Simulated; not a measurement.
# OCH3 on Al(110), shortbridge start, 2x2 cell: photoemission fingerprints, part 3 of 5

Wanted: core-level shifts and unfolded surface bands for OCH3 on Al(110), shortbridge start, 2x2 cell.

DFT, PBE, plane-wave PAW, default files, scalar-relativistic.

So far, work function, upper face (eV): step 2 (the clean face) 3.95; step 3 (relaxing the atoms) 2.94.

**4. Layer-resolved bands, DOS and potential**

The main run: bands along the zone's path, each state's share in the top and middle regions, the DOS and the planar potential. The cell holds 4 small cells, so the bands are unfolded.

Input file input.yaml:

```yaml
crystal:
  lattice:
    - [8.08, 0.0, 0.0]
    - [0.0, 5.713422792, 0.0]
    - [0.0, 0.0, 23.963422792]
  atoms:
    - { symbol: H, position: [0.1329486483, 0.250061816, 0.6784567323] }
    - { symbol: H, position: [0.9404869776, 0.4063154027, 0.6798253849] }
    - { symbol: H, position: [0.9405664625, 0.09361397, 0.6798237224] }
    - { symbol: C, position: [0.0039379022, 0.2499984001, 0.6639338287] }
    - { symbol: O, position: [-0.0014446859, 0.2500002053, 0.6037289941] }
    - { symbol: Al, position: [5.07195e-05, -0.0036105829, 0.5504142334] }
    - { symbol: Al, position: [0.5000473341, 0.0016602495, 0.5477055643] }
    - { symbol: Al, position: [5.07185e-05, 0.5036111374, 0.5504142002] }
    - { symbol: Al, position: [0.5000473767, 0.498339689, 0.5477056213] }
    - { symbol: Al, position: [0.2469576873, 0.2500000973, 0.4915256268] }
    - { symbol: Al, position: [0.7530655309, 0.2500001053, 0.4914916904] }
    - { symbol: Al, position: [0.2503096303, 0.7500000242, 0.4934855069] }
    - { symbol: Al, position: [0.7496889522, 0.749999992, 0.4934665734] }
    - { symbol: Al, position: [0.0, 0.0, 0.432188318] }
    - { symbol: Al, position: [0.5, 0.0, 0.432188318] }
    - { symbol: Al, position: [0.0, 0.5, 0.432188318] }
    - { symbol: Al, position: [0.5, 0.5, 0.432188318] }
    - { symbol: Al, position: [0.25, 0.25, 0.372582655] }
    - { symbol: Al, position: [0.75, 0.25, 0.372582655] }
    - { symbol: Al, position: [0.25, 0.75, 0.372582655] }
    - { symbol: Al, position: [0.75, 0.75, 0.372582655] }
    - { symbol: Al, position: [0.0, 0.0, 0.312976993] }
    - { symbol: Al, position: [0.5, 0.0, 0.312976993] }
    - { symbol: Al, position: [0.0, 0.5, 0.312976993] }
    - { symbol: Al, position: [0.5, 0.5, 0.312976993] }
kpoints:
  mp_grid: { grid: [6, 8, 1] }
scf:
  occupations: { method: fermi_dirac, width: 0.05 }
  n_extra_bands: 29
hamiltonian:
  xc: pbe
  pseudopotentials: { kind: paw }
output:
  forces: true
  write_potential: true
  volumetric_format: []
  efg: { contact_densities: true }
  dos:
    projected:
      site_lists:
        adsorbate: [0, 1, 2, 3, 4]
        layer_1: [5, 6, 7, 8]
        layer_2: [9, 10, 11, 12]
        layer_3: [13, 14, 15, 16]
        other_layers: [17, 18, 19, 20, 21, 22, 23, 24]
    de: 0.05
    e_range: [-30, 12]
    method: { smearing: { sigma: 0.15, scheme: gaussian } }
  eigenstates:
    kpoints:
      - [0.0, 0.0, 0.0]
      - [-0.125, 0.0, 0.0]
      - [-0.25, 0.0, 0.0]
      - [-0.375, 0.0, 0.0]
      - [0.5, 0.0, 0.0]
      - [0.375, 0.0, 0.0]
      # [... 9 more points ...]
      - [0.0, -0.2, 0.0]
      - [0.0, -0.1, 0.0]
    e_range: [-8.0, 4.0]
    unfold:
      supercell_matrix: [[2, 0, 0], [0, 2, 0], [0, 0, 1]]
      layers:
        axis: 3
        edges: [0.146056, 0.418345, 0.418445, 0.57697, 0.57707, 0.846744]
efield:
  axis: 3
  dipole_correction: true
```

Launch:

```
> dft run input.yaml --threads 4 --pin off --max-ram 12288MiB --backend cpu --events-out ev --progress --plain --runs-dir out
```

Numbers of over 12 decimals in the logs are rounded to 6 here.

Log:

```text
[...]
Crystal: 25 atoms, lattice volume = 1106.258 Å³
Basis set: ecut = 420 eV, 21693 PW (Γ), exchange–correlation on 120×80×324 points (8 copies of the dense FFT grid, shifted against one another)
Bands: 66, of which v1, the nominal top of the filled ones, is band 37 counted from 1 (36 counted from 0)
Symmetry: 1 space group operations
[...]
k-points: 26 of 48 (time reversal used)
[...]
SCF iter   1: F=—  HF=-11611.519635 eV  |F-HF|=—  |Δ(HF+E_count)|=         —  Δρ=1.46e-3  dr2=1.17e-1  ethr=1.77e-3  p=0.089 e·Å  D=1.46e-2 V/Å  ΔV_dip=-0.35 eV  dr2_dipole=8.30e-3  V_vac-E_F(+/−)=3.65/4.01 eV  ⟨swp⟩=9.7  Hψ=10988  notcnv=0  defer=220
[...]
SCF iter   7: F=-11611.501174 eV  HF=-11611.501174 eV  |F-HF|=7.83e-8  |Δ(HF+E_count)|=   6.63e-7  Δρ=1.81e-6  dr2=6.00e-8  ethr=1.37e-10  p=0.262 e·Å  D=4.28e-2 V/Å  ΔV_dip=-1.03 eV  dr2_dipole=3.36e-9  V_vac-E_F(+/−)=2.92/3.95 eV  ⟨swp⟩=41.2  Hψ=20963  notcnv=0
SCF 1 converged in 7 iterations: F = -11611.501174 eV  dr2 = 6.00e-8
[...]
efield: sawtooth ramp at fractional position 0.9464 (kept from the solve that this one continues, or follows in the run), width 0.1000; the density the first Hamiltonian is built on has a dipole p = 0.262 e·Å; the dipole correction subtracts the counter field D = 4.28e-2 V/Å, which shifts the + side's vacuum level by -1.03 eV against the − side's; the planar-averaged density in the ramp window peaks in size at 2.1e-6 e/Å³
[...]
SCF converged after 7 iterations
Free energy (F): -11611.501174 eV
[...]
Internal energy: -11611.425638 eV  (E = F + TS)
E sigma→0 (E₀):  -11611.463406 eV
Entropy (-TS):   -0.075536 eV (-3.021 meV/atom)
Fermi energy:    0.260453 eV
Dipole field:    D = 0.042761 V/Å  (p = 0.261424 e·Å, saw-weighted, corrected)
Work function:   Φ+ = 2.9222 eV   Φ− = 3.9469 eV
[...]
--- Forces (eV/Å), atoms counted from 1 ---
  atom   1  H      0.00612460    -0.00000412    -0.00083049
  atom   2  H     -0.00056546     0.00523402     0.00303524
  atom   3  H     -0.00054935    -0.00522637     0.00302416
  atom   4  C      0.00214344     0.00001330     0.00967859
  atom   5  O     -0.00239205    -0.00003082    -0.03708519
  atom   6  Al    -0.00125372    -0.04099704    -0.06356209
  atom   7  Al     0.00028571     0.01689085    -0.08343989
  atom   8  Al    -0.00125402     0.04100613    -0.06354745
  atom   9  Al     0.00028415    -0.01689014    -0.08343883
  atom  10  Al     0.02677902    -0.00000166    -0.04014550
  atom  11  Al    -0.02506885    -0.00000286    -0.03682392
  atom  12  Al    -0.01133653     0.00000223    -0.03469529
  atom  13  Al     0.01161186     0.00000330    -0.03477550
  atom  14  Al     0.00022872    -0.07961704    -0.06667277
  atom  15  Al    -0.00056443    -0.02758160    -0.13565160
  atom  16  Al     0.00022886     0.07961963    -0.06667520
  atom  17  Al    -0.00056459     0.02758246    -0.13564296
  atom  18  Al    -0.01545994    -0.00000206    -0.08117213
  atom  19  Al     0.01439885    -0.00000210    -0.08075452
  atom  20  Al     0.06758084     0.00000130    -0.10134471
  atom  21  Al    -0.06864026     0.00000118    -0.10279551
  atom  22  Al     0.00004702     0.09770474     0.31998763
  atom  23  Al    -0.00107616    -0.05664553     0.29672561
  atom  24  Al     0.00004704    -0.09770418     0.31998786
  atom  25  Al    -0.00107627     0.05664559     0.29672605
  max |Σ_I F_I| component: 1.12e-4 eV/Å
--- PAW observables at the nuclei: V_zz in 10²¹ V/m², potentials from the cell's mean, atoms counted from 1 ---
  atom   1  H  V_zz =    +2.671332   η = 0.0709   by run symmetry: allowed
            electrostatic potential = -34.018413 V   contact ρ = 3.304954 e/Å³
  atom   2  H  V_zz =    +2.691488   η = 0.0802   by run symmetry: allowed
            electrostatic potential = -33.914829 V   contact ρ = 3.306540 e/Å³
  atom   3  H  V_zz =    +2.691486   η = 0.0802   by run symmetry: allowed
            electrostatic potential = -33.914746 V   contact ρ = 3.306537 e/Å³
  atom   4  C  V_zz =    +4.253566   η = 0.0076   by run symmetry: allowed
            electrostatic potential = -404.736942 V   contact ρ = 866.429951 e/Å³
  atom   5  O  V_zz =   +14.517681   η = 0.6707   by run symmetry: allowed
            electrostatic potential = -612.457972 V   contact ρ = 2156.761408 e/Å³
  atom   6  Al V_zz =    -1.440443   η = 0.0072   by run symmetry: allowed
            electrostatic potential = -1219.799610 V   contact ρ = 10086.929790 e/Å³
  atom   7  Al V_zz =    -1.292688   η = 0.7752   by run symmetry: allowed
            electrostatic potential = -1220.440739 V   contact ρ = 10090.032679 e/Å³
  atom   8  Al V_zz =    -1.440417   η = 0.0072   by run symmetry: allowed
            electrostatic potential = -1219.799605 V   contact ρ = 10086.929724 e/Å³
  atom   9  Al V_zz =    -1.292678   η = 0.7752   by run symmetry: allowed
            electrostatic potential = -1220.440739 V   contact ρ = 10090.032664 e/Å³
  atom  10  Al V_zz =    -0.605683   η = 0.3295   by run symmetry: allowed
            electrostatic potential = -1220.551706 V   contact ρ = 10087.160123 e/Å³
  atom  11  Al V_zz =    -0.604853   η = 0.3301   by run symmetry: allowed
            electrostatic potential = -1220.552222 V   contact ρ = 10087.166262 e/Å³
  atom  12  Al V_zz =    -0.726223   η = 0.7432   by run symmetry: allowed
            electrostatic potential = -1220.426194 V   contact ρ = 10087.130171 e/Å³
  atom  13  Al V_zz =    -0.726489   η = 0.7519   by run symmetry: allowed
            electrostatic potential = -1220.427464 V   contact ρ = 10087.146326 e/Å³
  atom  14  Al V_zz =    -0.312196   η = 0.0390   by run symmetry: allowed
            electrostatic potential = -1220.458239 V   contact ρ = 10086.829284 e/Å³
  atom  15  Al V_zz =    -0.680639   η = 0.0500   by run symmetry: allowed
            electrostatic potential = -1220.510605 V   contact ρ = 10086.670816 e/Å³
  atom  16  Al V_zz =    -0.312186   η = 0.0390   by run symmetry: allowed
            electrostatic potential = -1220.458237 V   contact ρ = 10086.829287 e/Å³
  atom  17  Al V_zz =    -0.680635   η = 0.0500   by run symmetry: allowed
            electrostatic potential = -1220.510599 V   contact ρ = 10086.670801 e/Å³
  atom  18  Al V_zz =    -0.623051   η = 0.6506   by run symmetry: allowed
            electrostatic potential = -1220.435898 V   contact ρ = 10087.287193 e/Å³
  atom  19  Al V_zz =    -0.620297   η = 0.6493   by run symmetry: allowed
            electrostatic potential = -1220.435354 V   contact ρ = 10087.286608 e/Å³
  atom  20  Al V_zz =    -0.666739   η = 0.6338   by run symmetry: allowed
            electrostatic potential = -1220.437181 V   contact ρ = 10087.117701 e/Å³
  atom  21  Al V_zz =    -0.666479   η = 0.6232   by run symmetry: allowed
            electrostatic potential = -1220.438410 V   contact ρ = 10087.121213 e/Å³
  atom  22  Al V_zz =    -1.593685   η = 0.5015   by run symmetry: allowed
            electrostatic potential = -1220.318470 V   contact ρ = 10090.696163 e/Å³
  atom  23  Al V_zz =    -1.719540   η = 0.7281   by run symmetry: allowed
            electrostatic potential = -1220.334319 V   contact ρ = 10090.691849 e/Å³
  atom  24  Al V_zz =    -1.593686   η = 0.5015   by run symmetry: allowed
            electrostatic potential = -1220.318470 V   contact ρ = 10090.696166 e/Å³
  atom  25  Al V_zz =    -1.719550   η = 0.7281   by run symmetry: allowed
            electrostatic potential = -1220.334319 V   contact ρ = 10090.691860 e/Å³
--- Band table (eV; the first three rows and the last of 26) ---
  k-point 0: bands = [... 33 lower, -0.7524, -0.5804, -0.5105, 0.0474, 0.3049, 0.6761, 1.0078, 1.0200, ... 25 higher]
  k-point 1: bands = [... 33 lower, -0.4726, -0.4388, -0.3393, -0.0559, 0.0469, 0.4204, 0.4331, 1.0278, ... 25 higher]
  k-point 2: bands = [... 33 lower, -0.3883, -0.2610, -0.2575, 0.1839, 0.2600, 0.5515, 0.8161, 0.8355, ... 25 higher]
  k-point 25: bands = [... 33 lower, -0.3116, 0.1135, 0.1268, 0.1930, 0.2489, 0.5440, 1.4338, 1.5374, ... 25 higher]
```

Run time: 2.7 min. Hardware: 4 threads of Arm Neoverse V1, shared host; peak memory 2.9 GiB.

Reading the cycles: dr2 is the Hartree energy of the density residual (eV), the measure of convergence; HF is the Harris–Foulkes estimate of the energy, which meets the free energy F at convergence.

Numbers from this step:

```
free energy                                    : -11611.5012 eV
energy at zero smearing                        : -11611.4634 eV
smearing term TS                               : 0.07554 eV
Fermi energy                                   : 0.2605 eV
share of occupied states in no projected shell : 0.0149 of the occupied states in the window
DOS at the Fermi level                         : 9.283 states/eV/cell
work function, upper face                      : 2.922 eV
work function, lower face                      : 3.947 eV
```

A(k,E), total over k along the path and E. Zero: Fermi level.

Ten even steps from '_' (0.08 eV⁻¹) to '@' (4.91 eV⁻¹), each cell a mean:
```
::::--::::======++++++::::====--++..@@++::--..____::--==..--__--==--::::::
----::..==--::......::----++--::--==++--....::....::::::::....::--::::::--
______::::--==::----::====::==..::@@..----..----....::..==--==--==________
________..++::--==++++**--::..::++::**::==--::====::..--::::::::..________
______........++::....::--....**::..--++::==::::==--..--....==++....______
::::::..____==..::::::::--==++==..--::==--==--....==**::..==..==::......::
..::--::..::::__....__..::**--..==::....++..::..__::--..::::==__..::::::..
::..______....--......--++::--::--..____..--::----::..----..--______....::
__________....::++++**==::::::--..::______==--++--::..--++==....__________
________......------......==::..____::::::--++--==----::::==__......______
....__....__....______..::..--::____........----..::..::==::::____........
....::--____::__::::::::..::::__....::......__==..::==..==::..::________..
__..::..::::__::......::..____..::::__________..**++==**..__::..::::..____
::..______::::--::::..________::::::________..::==**::**::____::....::::::
..______::..--________________::........::------..::%%..--::____::::..__..
--::..........______________::..::..====----::....++==::::--..__....------
__::::::__::______________::..____::........__::++..__++..::--..__________
____--::--..__________......____..==......::====....__..++..::--::..______
__::__..::::::....::::....______::..--======::__________..--..::----::..__
--____::________..____________..____::::..________________----__..::------
::::::______________________....__::________________________----____..::::
__::--..__________________::..__::____________________________::==..______
```
Columns: k along the path (Å⁻¹) from 0 to 3.75 (not evenly spaced); rows upwards: E (eV) from -7.7 to 3.7.

A(k,E), top over k along the path and E. Zero: Fermi level.

Values in eV⁻¹, 12 rows by 16 columns, each cell a mean:
```
0.54 0.61 0.44 0.40 0.45 0.67 0.35 0.22 0.25 0.15 0.10 0.21 0.16 0.23 0.39 0.47
0.13 0.34 0.62 0.63 0.64 0.35 0.14 0.15 0.10 0.16 0.21 0.17 0.24 0.22 0.13 0.13
0.10 0.12 0.19 0.33 0.22 0.12 0.17 0.11 0.13 0.15 0.15 0.13 0.11 0.14 0.17 0.13
0.21 0.21 0.14 0.08 0.09 0.15 0.11 0.12 0.14 0.10 0.08 0.12 0.09 0.08 0.13 0.17
0.05 0.05 0.12 0.18 0.18 0.10 0.08 0.09 0.05 0.07 0.08 0.06 0.08 0.08 0.05 0.06
0.08 0.06 0.08 0.07 0.06 0.05 0.07 0.04 0.06 0.07 0.07 0.06 0.06 0.07 0.11 0.09
0.10 0.13 0.08 0.04 0.06 0.11 0.07 0.05 0.06 0.05 0.05 0.05 0.06 0.07 0.06 0.08
0.07 0.09 0.13 0.16 0.14 0.08 0.07 0.09 0.06 0.08 0.08 0.08 0.08 0.08 0.09 0.08
0.26 0.21 0.20 0.22 0.20 0.21 0.21 0.20 0.20 0.18 0.20 0.22 0.21 0.23 0.24 0.27
0.15 0.19 0.16 0.14 0.15 0.18 0.21 0.23 0.24 0.25 0.25 0.23 0.22 0.19 0.16 0.14
0.06 0.05 0.06 0.07 0.08 0.06 0.07 0.07 0.07 0.06 0.06 0.06 0.07 0.07 0.07 0.06
0.08 0.08 0.08 0.07 0.06 0.08 0.08 0.06 0.06 0.06 0.07 0.06 0.07 0.10 0.08 0.07
```
Columns: k along the path (Å⁻¹) from 0 to 3.75 (not evenly spaced); rows upwards: E (eV) from -7.7 to 3.7.

A(k,E), middle over k along the path and E. Zero: Fermi level.

Ten even steps from '0' (0.02 eV⁻¹) to '9' (2.34 eV⁻¹), each cell a mean:
```
1110121011411222619513100123030322111
1110310000112422236311211111211231111
0000112000124241291331331110434240000
0000141133352211626242243113222210000
0001111411123116213623224213114611000
1111004122213354132434301462141321111
1221112000002631521161210231225012211
1000010311135233310014233223313000011
0000010255652233120004453213541000000
0000100333111521002223634332250011000
1101101000123131001122331212432000111
0122002033321120112111052241521200000
0121120311111001220000017547102122100
2100012211100002220000124726200211222
1000203000000002111122331291310022101
2101111000000020303333101652121001222
0122030000000100021110026205123100000
0032400000011000031112451001502320000
0201222111110000204455300000240223210
3003000110000001003310000000033012233
2230000000000011030000000000004400122
0221000000000110200000000000000351000
```
Columns: k along the path (Å⁻¹) from 0 to 3.75 (not evenly spaced); rows upwards: E (eV) from -7.7 to 3.7.

A(k,E), bottom over k along the path and E. Zero: Fermi level.

Values in eV⁻¹, 12 rows by 16 columns, each cell a mean:
```
0.63 0.45 0.63 0.41 0.52 0.65 0.78 1.06 1.08 0.56 0.31 0.70 0.53 0.49 0.62 0.62
0.13 0.28 0.62 0.44 0.73 0.85 0.69 1.07 0.78 0.71 0.70 0.42 0.81 0.76 0.28 0.14
0.17 0.32 0.42 0.77 0.58 0.67 0.86 0.65 0.99 0.89 0.83 0.74 0.63 0.92 0.34 0.21
0.62 0.48 0.50 0.33 0.36 0.85 0.74 0.58 0.61 0.71 0.49 0.81 0.65 0.54 0.52 0.56
0.17 0.14 0.29 0.84 1.02 0.75 0.71 0.42 0.17 0.79 0.97 0.61 0.89 0.35 0.14 0.19
0.22 0.24 0.30 0.46 0.32 0.48 0.52 0.24 0.58 0.75 0.73 0.70 0.75 0.29 0.33 0.27
0.35 0.55 0.43 0.38 0.46 0.41 0.32 0.41 0.29 0.24 0.80 1.05 0.54 0.46 0.29 0.23
0.34 0.21 0.52 0.45 0.32 0.11 0.28 0.43 0.19 0.46 0.89 0.98 0.46 0.31 0.40 0.40
0.41 0.35 0.28 0.09 0.06 0.11 0.30 0.39 0.76 0.54 0.45 0.76 0.60 0.26 0.31 0.45
0.23 0.57 0.27 0.09 0.17 0.30 0.11 0.45 0.32 0.58 0.45 0.13 0.47 0.61 0.27 0.11
0.47 0.27 0.28 0.34 0.26 0.08 0.21 0.33 0.58 0.26 0.04 0.03 0.35 0.44 0.68 0.66
0.51 0.31 0.04 0.04 0.03 0.14 0.27 0.24 0.04 0.03 0.02 0.01 0.04 0.53 0.35 0.27
```
Columns: k along the path (Å⁻¹) from 0 to 3.75 (not evenly spaced); rows upwards: E (eV) from -7.7 to 3.7.

Peaks of A(k,E) at the labelled points: for each region the eleven nearest the zero at most, each over 6 % of that point's highest, less those above the energy where the solved bands run out; weight and spread sum the levels within three half widths or 0.3 eV, so near peaks share levels. Peaks of the spectral function, the first 40 of 175 rows:

```csv
point,weight on,E (eV),A (1/eV),weight near the peak,rms spread of levels (eV)
X,total,-6.34,2.316,1.059,0.081
X,total,-5.44,0.455,0.134,0
X,total,-4.48,2.243,1.219,0.08
X,total,-3.28,1.854,0.899,0.113
X,total,-2.24,0.908,0.455,0.134
X,total,-1.64,1.09,0.479,0.063
X,total,0.04,2.135,1.068,0.088
X,total,0.82,1.729,0.807,0.04
X,total,1.72,0.33,0.123,0.078
X,total,2.96,2.324,1.039,0.062
X,total,3.46,1.929,0.859,0.043
X,top,-6.3,0.085,0.042,0.148
X,top,-5.42,0.294,0.129,0
X,top,-4.38,0.563,0.305,0.087
X,top,-3.28,0.123,0.051,0.098
X,top,-2.24,0.163,0.088,0.137
X,top,-1.64,0.163,0.077,0.106
X,top,0.04,0.215,0.102,0.095
X,top,0.82,0.408,0.197,0.048
X,top,1.72,0.115,0.049,0.079
X,top,2.96,0.688,0.315,0.107
X,top,3.46,0.698,0.323,0.047
X,middle,-6.84,0.946,0.404,0
X,middle,-6.34,1.091,0.5,0.076
X,middle,-4.5,0.91,0.469,0.075
X,middle,-3.28,0.894,0.442,0.116
X,middle,-2.24,0.302,0.143,0.13
X,middle,-1.64,0.405,0.176,0.052
X,middle,0.04,0.835,0.421,0.087
X,middle,0.82,0.538,0.248,0.038
X,middle,1.72,0.086,0.03,0.078
X,middle,2.96,0.567,0.25,0.02
X,middle,3.46,0.436,0.191,0.041
X,bottom,-6.84,1.089,0.47,0
X,bottom,-6.34,1.143,0.517,0.072
X,bottom,-4.5,0.896,0.45,0.074
X,bottom,-3.28,0.836,0.405,0.111
X,bottom,-2.24,0.443,0.224,0.135
X,bottom,-1.64,0.522,0.226,0.047
X,bottom,0.04,1.083,0.545,0.088
```

(Part 3 of 5 ends here.)

[Logs are printed without paths, hosts, clocks, repeated set-up lines and the standing remarks that a program may print on its own settings, such as how far it seeks lower states.]

[Hosts, paths, dates, database ids (printed as entryN), source tags and the programs' standing remarks are cut or masked in the printed files.]

[Maps of the electrostatic potential energy from the program leave out the sawtooth potential of an applied field or a dipole correction, so their vacuum need not be flat; work functions include it.]
